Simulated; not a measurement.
## (AlAs)3(GaAs)1 [001] superlattice, started as zinc blende: phonon inputs changed

Which inputs matter for the phonons of (AlAs)3(GaAs)1 [001] superlattice, started as zinc blende, and which break the run?

Program: an electronic-structure code. Level of theory: DFT PBEsol, scalar-relativistic, plane waves, PAW. Results are calculated unless marked as measured.

The structure was built from a prototype and need not be the compound's stable phase.

## 1. The starting structure

Symmetry: P-4m2, No. 115, tetragonal system. The conventional cell has a = 4.011 Å, b = 4.011 Å, c = 11.335 Å, α = 90.00°, β = 90.00°, γ = 90.00°. Nearest to Al lie 4 As at 2.45 to 2.46 Å. Al has 4 As at 2.46 Å nearest. As has 4 Al at 2.46 Å nearest. As has 2 Al at 2.45 Å and 2 Ga at 2.45 Å nearest. Nearest to Ga lie 4 As at 2.45 Å. Farther neighbours are not listed.

Coordinates:

```cif
data_structure
_symmetry_space_group_name_H-M 'P-4m2'
_symmetry_Int_Tables_number 115
_cell_length_a 4.0114
_cell_length_b 4.0114
_cell_length_c 11.3351
_cell_angle_alpha 90.000
_cell_angle_beta 90.000
_cell_angle_gamma 90.000
_cell_volume 182.40
loop_
_atom_site_label
_atom_site_type_symbol
_atom_site_symmetry_multiplicity
_atom_site_Wyckoff_symbol
_atom_site_fract_x
_atom_site_fract_y
_atom_site_fract_z
_atom_site_occupancy
Al1 Al 2 e 0.00000 0.00000 0.74964 1
Al2 Al 1 b 0.50000 0.50000 0.00000 1
As1 As 2 g 0.50000 0.00000 0.87479 1
As2 As 2 g 0.50000 0.00000 0.37512 1
Ga1 Ga 1 c 0.50000 0.50000 0.50000 1
```

## 2. Linear response at the zone centre

The cell comes from relaxations at this level that are not shown. The zone centre is the only wavevector solved here; it holds the modes that light can see, as far as symmetry allows. The response to a homogeneous field gives the Born charges and the dielectric tensor, and its change with displacement the Raman tensors.

Input file input.yaml:

```yaml
crystal:
  lattice:
    - [2.8365130325, 2.8365130325, 0.0]
    - [-2.8365130325, 2.8365130325, 0.0]
    - [0.0, 0.0, 11.3350700568]
  atoms:
    - { symbol: Al, position: [0.0, 0.0, -0.000355899] }
    - { symbol: Al, position: [0.5, 0.5, 0.25] }
    - { symbol: Al, position: [0.0, 0.0, 0.500355899] }
    - { symbol: As, position: [0.5, 1.0, 0.1247884077] }
    - { symbol: As, position: [0.0, 0.5, 0.3752115923] }
    - { symbol: As, position: [0.5, 1.0, 0.6251210973] }
    - { symbol: As, position: [0.0, 0.5, 0.8748789027] }
    - { symbol: Ga, position: [0.5, 0.5, 0.75] }
kpoints:
  mp_grid: { grid: [8, 8, 2] }
hamiltonian:
  xc: pbesol
scf:
  occupations: { method: fixed }
output:
  eigenvalues: true
phonons:
  method: dfpt
  dielectric: true
  rigid_motions: translations
  raman: true
```

Run with:

```sh
$ dft run input.yaml --threads 4 --pin off --max-ram 14336MiB --backend cpu --events-out ev --progress --plain --runs-dir out
```

Numbers of over 12 decimals in the logs are rounded to 6 here.

What it wrote:

```text
Engine: dft, aarch64-unknown-linux-gnu
Pseudopotentials: kind: paw
Pseudopotential: Al, paw, valence charge 3, recommended cutoff 420 eV (normal), Al.paw
Pseudopotential: As, paw, valence charge 15, recommended cutoff 420 eV (normal), As.paw
Pseudopotential: Ga, paw, valence charge 13, recommended cutoff 420 eV (normal), Ga.paw
Functional definition: PBEsol
  exchange = pbesol_x
  correlation = pbesol_c
Crystal: 8 atoms, lattice volume = 182.400 Å³
Basis set: ecut = 420 eV, 3549 PW (Γ), exchange–correlation on 54×54×160 points (8 copies of the dense FFT grid, shifted against one another)
Bands: 50, of which v1, the nominal top of the filled ones, is band 41 counted from 1 (40 counted from 0)
Symmetry: 8 space group operations
k-points: 68 of 128 (irreducible under 1 space group operation, time reversal used)
Non-local potential: Al, projectors of the file, l = 0: 2, l = 1: 2, l = 2: 1
Non-local potential: As, projectors of the file, l = 0: 2, l = 1: 2, l = 2: 3, l = 3: 1
Non-local potential: Ga, projectors of the file, l = 0: 2, l = 1: 2, l = 2: 3, l = 3: 1
PAW form: soft (Blöchl's): semilocal exchange-correlation on the pseudo side does not see the compensation charge
PAW frozen core: Al, regenerated for the run's functional, and the local potential with it (the file was generated under x = pbe(κ = 0.804, μ = 0.219515), c = pbe(β = 0.066725))
PAW frozen core: As, regenerated for the run's functional, and the local potential with it (the file was generated under x = pbe(κ = 0.804, μ = 0.219515), c = pbe(β = 0.066725))
PAW frozen core: Ga, regenerated for the run's functional, and the local potential with it (the file was generated under x = pbe(κ = 0.804, μ = 0.219515), c = pbe(β = 0.066725))
PAW one-centre angular grid: Al, 110 points (default); XC on 64 Gauss nodes
PAW one-centre angular grid: As, 590 points (default); XC on 64 Gauss nodes
PAW one-centre angular grid: Ga, 590 points (default); XC on 64 Gauss nodes
Initial density: superposition of atomic densities (neutral atoms: chi_scale 0, normalization atom), corrected by the library's trained network
Initial wavefunctions: pseudopotential atomic-orbital guess
Functional: x = pbesol(κ = 0.804, μ = 0.123457), c = pbesol(β = 0.046)
SCF iter   1: F=—  HF=-24572.177884 eV  |F-HF|=—  |Δ(HF+E_count)|=         —  Δρ=2.84e-3  dr2=2.61e-2  ethr=1.77e-3  ⟨swp⟩=4.9  Hψ=11196  notcnv=0  defer=419
preconditioner: auto → Resta (q_TF=auto, 2.388 Å⁻¹)  ε∞=3.7  [insulator: Δε(μ)=1.296 eV  Ē_g=10.871 eV  n_scr=48 (ndim 8)  ℏωp=17.8 eV  f_vac=0.020  ε∞_Penn≈3.7]
SCF iter   2: F=—  HF=-24572.169813 eV  |F-HF|=—  |Δ(HF+E_count)|=   8.07e-3  Δρ=1.59e-3  dr2=7.67e-3  ethr=3.18e-5  ⟨swp⟩=3.0  Hψ=6869  notcnv=0  defer=474
SCF iter   3: F=—  HF=-24572.168788 eV  |F-HF|=—  |Δ(HF+E_count)|=   1.03e-3  Δρ=4.78e-4  dr2=7.73e-4  ethr=9.36e-6  ⟨swp⟩=2.3  Hψ=4159  notcnv=0  defer=476
SCF iter   4: F=—  HF=-24572.168828 eV  |F-HF|=—  |Δ(HF+E_count)|=   4.01e-5  Δρ=1.69e-4  dr2=7.28e-5  ethr=9.43e-7  ⟨swp⟩=2.4  Hψ=6054  notcnv=0  defer=476
SCF iter   5: F=—  HF=-24572.168836 eV  |F-HF|=—  |Δ(HF+E_count)|=   7.91e-6  Δρ=1.03e-4  dr2=1.54e-5  ethr=8.88e-8  ⟨swp⟩=2.0  Hψ=4616  notcnv=0  defer=233
SCF iter   6: F=—  HF=-24572.168848 eV  |F-HF|=—  |Δ(HF+E_count)|=   1.25e-5  Δρ=2.17e-5  dr2=8.45e-7  ethr=1.88e-8  ⟨swp⟩=2.0  Hψ=4617  notcnv=0  defer=212
SCF iter   7: F=—  HF=-24572.168849 eV  |F-HF|=—  |Δ(HF+E_count)|=   1.09e-6  Δρ=5.41e-6  dr2=5.92e-8  ethr=1.03e-9  ⟨swp⟩=2.0  Hψ=5981  notcnv=0  defer=210
SCF iter   8: F=—  HF=-24572.168849 eV  |F-HF|=—  |Δ(HF+E_count)|=   8.81e-8  Δρ=1.49e-6  dr2=9.07e-9  ethr=7.22e-11  ⟨swp⟩=2.0  Hψ=5301  notcnv=0  defer=210
SCF iter   9: F=—  HF=-24572.168849 eV  |F-HF|=—  |Δ(HF+E_count)|=   5.90e-9  Δρ=4.65e-7  dr2=3.43e-10  ethr=1.11e-11  ⟨swp⟩=2.0  Hψ=4653  notcnv=0  defer=210
SCF iter  10: F=-24572.168849 eV  HF=-24572.168849 eV  |F-HF|=1.46e-11  |Δ(HF+E_count)|=  4.15e-10  Δρ=8.92e-8  dr2=2.45e-11  ethr=1.00e-12  ⟨swp⟩=13.9  Hψ=20298  notcnv=0
SCF 1 converged in 10 iterations: F = -24572.168849 eV  dr2 = 2.45e-11
  greatest PAW one-centre occupation: 0.999 electrons in one spin orbital (limit 2), on the As atom at site 6 (counted from 0), in its partial waves of l = 2
DFPT response loops at Γ: preconditioner auto → Resta (q_TF=auto, 2.388 Å⁻¹)  ε∞=6.7 (no band partly filled); β = 1.00, the filter's whole step (`scf.mixing.beta` (0.50) is not read by the response loops at its default; to damp them type it under 1.00, their step now; it binds the ground state too); Broyden in place of MSR1
── the response to a field inside a basis, on 14×14×6 k-points: an SCF that follows is theirs, and a resumed run solves both again ──
Bands: 42, of which v1, the nominal top of the filled ones, is band 41 counted from 1 (40 counted from 0)
k-points: 84
Initial density: handed on by an earlier stage of this run
Initial wavefunctions: pseudopotential atomic-orbital guess (no wavefunctions were taken with the density)
Eigensolver: Dense (84 Hₖ)
SCF iter   1: F=—  HF=-24571.879439 eV  |F-HF|=—  |Δ(HF+E_count)|=         —  Δρ=4.61e-4  dr2=2.09e-4  ethr=1.00e-1
preconditioner: auto → Resta (q_TF=auto, 2.388 Å⁻¹)  ε∞=4.6  [insulator: Δε(μ)=1.371 eV  Ē_g=9.347 eV  n_scr=48 (ndim 8)  ℏωp=17.8 eV  f_vac=0.012  ε∞_Penn≈4.6]
SCF iter   2: F=—  HF=-24571.879463 eV  |F-HF|=—  |Δ(HF+E_count)|=   2.43e-5  Δρ=2.57e-4  dr2=6.99e-5  ethr=2.54e-7
SCF iter   3: F=—  HF=-24571.879496 eV  |F-HF|=—  |Δ(HF+E_count)|=   3.26e-5  Δρ=8.50e-5  dr2=8.90e-6  ethr=8.53e-8
SCF iter   4: F=—  HF=-24571.879497 eV  |F-HF|=—  |Δ(HF+E_count)|=   9.11e-7  Δρ=2.10e-5  dr2=8.55e-7  ethr=1.09e-8
SCF iter   5: F=—  HF=-24571.879497 eV  |F-HF|=—  |Δ(HF+E_count)|=   5.08e-7  Δρ=7.65e-6  dr2=1.51e-7  ethr=1.04e-9
SCF iter   6: F=—  HF=-24571.879497 eV  |F-HF|=—  |Δ(HF+E_count)|=   7.55e-8  Δρ=2.52e-6  dr2=1.62e-8  ethr=1.84e-10
SCF iter   7: F=—  HF=-24571.879497 eV  |F-HF|=—  |Δ(HF+E_count)|=   8.83e-9  Δρ=5.23e-7  dr2=5.37e-10  ethr=1.97e-11
SCF iter   8: F=-24571.879497 eV  HF=-24571.879497 eV  |F-HF|=4.37e-11  |Δ(HF+E_count)|=  3.64e-11  Δρ=9.78e-8  dr2=2.27e-11  ethr=1.00e-12
SCF 1 converged in 8 iterations: F = -24571.879497 eV  dr2 = 2.27e-11
  greatest PAW one-centre occupation: 0.999 electrons in one spin orbital (limit 2), on the As atom at site 4 (counted from 0), in its partial waves of l = 2
DFPT response loops at Γ: preconditioner auto → Resta (q_TF=auto, 2.388 Å⁻¹)  ε∞=6.6 (no band partly filled); β = 1.00, the filter's whole step (`scf.mixing.beta` (0.50) is not read by the response loops at its default; to damp them type it under 1.00, their step now; it binds the ground state too); Broyden in place of MSR1
DFPT response loops at Γ: mixed as the last ones told, above
WARN: field response: ε∞ stands inside a basis, on 14×14×6 points; the force constants stand on the 8×8×2 k-mesh, whose period is 8.34 times the interband length at k = (0.0000, 0.0000, 0.0000), direct gap 1.348 eV, under 14: take them and everything formed from them as unconverged, and compare with a denser kpoints.mp_grid
SCF converged after 10 iterations
Free energy (F): -24572.168849 eV
Harris-Foulkes:  -24572.168849 eV  (|F-HF|=1.46e-11)
Internal energy: -24572.168849 eV  (E = F + TS)
E sigma→0 (E₀):  -24572.168849 eV
Fermi energy:    6.643932 eV
--- Per-component energies (eV) ---
  E_band       = -1137.509115
  E_kinetic    = 598.880714
  E_local      = -11115.845442  (includes V_loc(G=0)·N_el)
  E_nonlocal   = -2214.998318
  E_hartree    = 5778.855119
  E_xc         = -500.906706
  E_vxc        = -462.078330  (∫ρ·V_xc dr)
  E_paw        = -10487.767987  (= ΣΔE_a)
  E_vpaw       = 498.821965  (= ΣTr[D̂ρ^β])
  E_aug_tail   = -0.000117  (compensation charges beyond the density's cutoff)
  E_ewald      = -6635.172222
  E_core_change = 4.786110  (= ΣΔE_core)
  E_smearing   = -0.000000  (= −TS)
  E_closure    = -0.000000  (closes the sum)
  Σ components = -24572.168849   (vs F -24572.168849, Δ=0.00e0)
--- Band table (eV; the first three rows and the last of 68) ---
  k-point 0: bands = [... 37 lower, 5.2621, 6.6297, 6.6439, 6.6439, 7.9917, 8.0372, 8.7543, 8.9872, ... 5 higher]
  k-point 1: bands = [... 37 lower, 6.0133, 6.0133, 6.1958, 6.1958, 8.1171, 8.3728, 8.9661, 9.1696, ... 5 higher]
  k-point 2: bands = [... 37 lower, 5.3256, 5.5595, 6.3175, 6.6047, 8.3030, 8.8539, 9.3872, 9.4987, ... 5 higher]
  k-point 67: bands = [... 37 lower, 3.9597, 3.9597, 3.9931, 3.9931, 8.9273, 8.9273, 9.2049, 9.2049, ... 5 higher]
--- Phonons (Γ-DFPT): 10 representative perturbations + reference, on 68 of 128 k-points (Σ response iterations 35) ---
  k mesh reduced under 1 symmetry operation, with k and −k counted as one. Each operation leaves every solved perturbation unchanged. A smaller set is not considered because the run solves the response to a homogeneous field
  ASR residual: 6.863e-5 → 0.000e0 eV/Å²; symmetrization residual: 2.044e-5 eV/Å²
  ASR residual per site (eV/Å²): 6.86e-5 6.63e-5 6.86e-5 2.14e-5 2.14e-5 2.04e-5 2.04e-5 3.66e-5
  Γ frequencies (cm⁻¹): 0.00 0.00 0.00 71.26 71.26 80.30 80.30 88.58 88.58 134.82 147.43 211.27 245.82 245.82 259.55 328.92 328.92 336.50 336.50 351.87 351.87 360.53 383.44 385.04
  ε∞ (high-frequency dielectric tensor):
       10.443108    -0.000000    -0.000000
       -0.000000    10.443108     0.000000
       -0.000000     0.000000    10.380764
  ε⁰ (static dielectric tensor: ions relaxed, cell fixed):
       12.463274    -0.000000    -0.000000
       -0.000000    12.463274     0.000000
       -0.000000     0.000000    12.414863
  ε⁰ − ε∞ (ionic part):
        2.020166     0.000000    -0.000000
        0.000000     2.020166     0.000000
       -0.000000     0.000000     2.034099
  softest optical mode at Γ: 71.26 cm⁻¹; the repairs (sum rule, projections) moved no ω² at Γ by more than (2.38 cm⁻¹)²
  Born effective charges Z* (e; rows j = field, columns β = displacement):
    site 0:
         2.07535   -0.05141   -0.00000
        -0.05141    2.07535    0.00000
        -0.00000    0.00000    2.14871
    site 1:
         2.14138    0.00000   -0.00000
         0.00000    2.14138    0.00000
        -0.00000    0.00000    2.30345
    site 2:
         2.07535    0.05141   -0.00000
         0.05141    2.07535    0.00000
        -0.00000    0.00000    2.14871
    site 3:
        -2.18161    0.03038    0.00000
         0.03038   -2.18161    0.00000
         0.00000    0.00000   -2.28978
    site 4:
        -2.18161   -0.03038    0.00000
        -0.03038   -2.18161    0.00000
         0.00000   -0.00000   -2.28978
    site 5:
        -2.08974    0.00969    0.00000
         0.00969   -2.08974   -0.00000
         0.00000   -0.00000   -2.01799
    site 6:
        -2.08974   -0.00969    0.00000
        -0.00969   -2.08974   -0.00000
         0.00000   -0.00000   -2.01799
    site 7:
         2.25061    0.00000   -0.00000
         0.00000    2.25061   -0.00000
        -0.00000   -0.00000    2.01465
  Z* charge neutrality: 4.245e-2 e pre-enforcement
  solved inside a basis spanned on kpoints, on 14×14×6 k-points transformed towards the longest dipole: ε∞ is read to err by 6.3e-2, Z* by 2.8e-2 e (field_mesh: kpoints solves on kpoints); Z* is corrected for what the basis lacks
  Raman tensors (in the event stream and the table raman_tensors.tsv): an entry may err by 1.5e0 Å², one of the second-order susceptibility by 1.0e1 pm/V (basis, points and sum rule); their sum over the sites missed zero by 1.040e-3 Å² ahead of its enforcement
  optical modes at Γ without the LO–TO term, one row a degenerate level:
      ω (cm⁻¹)  modes    IR ((D/Å)²/amu)  static Raman (Å⁴/amu)  depolarisation
         71.26      2             0.0442                 0.8771           0.750
         80.30      2             0.0068                 8.4689           0.750
         88.58      2             0.0064                 3.0267           0.750
        134.82      1             0.0553                 1.4007           0.750
        147.43      1             0.0000                23.3209           0.000
        211.27      1             0.0000                29.5883           0.001
        245.82      2             4.0032               260.9859           0.750
        259.55      1             2.9708               155.4648           0.750
        328.92      2             0.0007                 0.7206           0.750
        336.50      2             1.6487               173.0311           0.750
        351.87      2            31.4667               751.2454           0.750
        360.53      1            16.4614               316.4729           0.750
        383.44      1             0.0249                 3.1100           0.750
        385.04      1             0.0000                13.2988           0.242
  optical modes at Γ + LO–TO along q̂ = [1.0000, 0.0000, 0.0000]:
      ω (cm⁻¹)  modes    IR ((D/Å)²/amu)  static Raman (Å⁴/amu)  depolarisation
         71.26      1             0.0221                 0.4385           0.750
         71.41      1             0.0153                 0.1939           0.750
         80.30      1             0.0034                 4.2345           0.750
         80.32      1             0.0024                 4.6103           0.750
         88.58      1             0.0032                 1.5134           0.750
         88.60      1             0.0022                 1.3019           0.750
        134.82      1             0.0553                 1.4007           0.750
        147.43      1             0.0000                23.3209           0.000
        211.27      1             0.0000                29.5883           0.001
        245.82      1             2.0016               130.4929           0.750
        249.29      1             1.1708               167.0380           0.750
        259.55      1             2.9708               155.4648           0.750
        328.92      1             0.0004                 0.3603           0.750
        328.92      1             0.0001                 0.3205           0.750
        336.50      1             0.8244                86.5155           0.750
        337.02      1             0.1124                56.2993           0.750
        351.87      1            15.7334               375.6227           0.750
        360.53      1            16.4614               316.4729           0.750
        377.54      1            17.2851              1146.6509           0.750
        383.44      1             0.0249                 3.1100           0.750
        385.04      1             0.0000                13.2988           0.242
  optical modes at Γ + LO–TO along q̂ = [0.0000, 1.0000, 0.0000]:
      ω (cm⁻¹)  modes    IR ((D/Å)²/amu)  static Raman (Å⁴/amu)  depolarisation
         71.26      1             0.0221                 0.4385           0.750
         71.41      1             0.0153                 0.1939           0.750
         80.30      1             0.0034                 4.2345           0.750
         80.32      1             0.0024                 4.6103           0.750
         88.58      1             0.0032                 1.5134           0.750
         88.60      1             0.0022                 1.3019           0.750
        134.82      1             0.0553                 1.4007           0.750
        147.43      1             0.0000                23.3209           0.000
        211.27      1             0.0000                29.5883           0.001
        245.82      1             2.0016               130.4929           0.750
        249.29      1             1.1708               167.0380           0.750
        259.55      1             2.9708               155.4648           0.750
        328.92      1             0.0004                 0.3603           0.750
        328.92      1             0.0001                 0.3205           0.750
        336.50      1             0.8244                86.5155           0.750
        337.02      1             0.1124                56.2993           0.750
        351.87      1            15.7334               375.6227           0.750
        360.53      1            16.4614               316.4729           0.750
        377.54      1            17.2851              1146.6509           0.750
        383.44      1             0.0249                 3.1100           0.750
        385.04      1             0.0000                13.2988           0.242
  optical modes at Γ + LO–TO along q̂ = [0.0000, 0.0000, 1.0000]:
      ω (cm⁻¹)  modes    IR ((D/Å)²/amu)  static Raman (Å⁴/amu)  depolarisation
         71.26      2             0.0442                 0.8771           0.750
         80.30      2             0.0068                 8.4689           0.750
         88.58      2             0.0064                 3.0267           0.750
        135.00      1             0.0363                 2.3327           0.750
        147.43      1             0.0000                23.3209           0.000
        211.27      1             0.0000                29.5883           0.001
        245.82      2             4.0032               260.9859           0.750
        264.43      1             1.7193               213.3606           0.750
        328.92      2             0.0007                 0.7206           0.750
        336.50      2             1.6487               173.0311           0.750
        351.87      2            31.4667               751.2454           0.750
        383.18      1             1.1128               105.9238           0.750
        385.04      1             0.0000                13.2988           0.242
        386.72      1            16.6440               899.1842           0.750
```

The job ended after 45 min (4 threads of Arm Neoverse N1, shared host; peak memory 4.2 GiB; 2.9 h of CPU time).

This step gave:

- gap on the k-mesh: 1.335 eV
- volume per atom: 22.80 Å³
- sum-rule residual before enforcement: 6.86e-5 eV/Å²
- miss of the charge sum rule: 0.04245 e
- estimated error of the dielectric tensor: 0.06307
- estimated error of the Born charges: 0.02764 e
- point group: -42m
- highest optical mode at the zone centre (no LO-TO term): 385.0 cm⁻¹
- lowest optical zone-centre mode: 71.26 cm⁻¹
- mean high-frequency dielectric constant: 10.42
- largest Born charge (third of the trace): -2.218 e
- mean static dielectric constant: 12.45
- top of the zone-centre spectrum with the field: 386.7 cm⁻¹

(Continued in part 2 of 2.)

[Logs are printed without paths, hosts, clocks, repeated set-up lines and the standing remarks that a program may print on its own settings, such as how far it seeks lower states.]

[Hosts, paths, dates, database ids (printed as entryN), source tags and the programs' standing remarks are cut or masked in the printed files.]
